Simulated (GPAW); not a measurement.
Records of electronic-structure calculations.

## Ti2C(OH)2 MXene monolayer: work function by functional and basis

The cell holds 7 atoms: 2 H, 2 O, 2 Ti and 1 C. Its edges and angles: a = 3.037 Å, b = 3.037 Å, c = 24.828 Å, α = 90.0°, β = 90.0°, γ = 120.0°. Vacuum lies along c.

```
method                    : GPAW, PAW setups; slab in vacuum (and 2 further levels or steps)
program                   : GPAW 26.7.0
settings of one run       : mode pw, cutoff 500 eV, PBE, k mesh (12, 12), fermi-dirac smearing, smearing width 0.05 eV, nbands 160, dipole on, probe 6.8 Å, vac 9 Å
cost                      : 10 runs, 45 min in all on 1 thread of Arm Neoverse V1, shared host (the runs of this entry)
notes                     : This run has no spin polarisation, although Ti can carry a moment. The runs had no spin polarisation, so a magnetic state, which thin layers of d-metal atoms can have, wasn’t tested. The layer’s cell and atoms come from the relaxation; spin-orbit coupling and temperature are left out.
work function, both faces : 2.01 eV
dipole along the normal   : 7.4e-6 e Å, near the numerical noise
```

With plane waves and PBE the work function is 2.01 eV on the upper face and 2.01 eV on the lower. Over the sound runs of the table the upper face's work function spans 0.9093 (lcao) to 2.910 eV (vdW-DF2).

[Logs are printed without paths, hosts, clocks, repeated set-up lines and the standing remarks that a program may print on its own settings, such as how far it seeks lower states.]

[Hosts, paths, dates, database ids (printed as entryN), source tags and the programs' standing remarks are cut or masked in the printed files.]
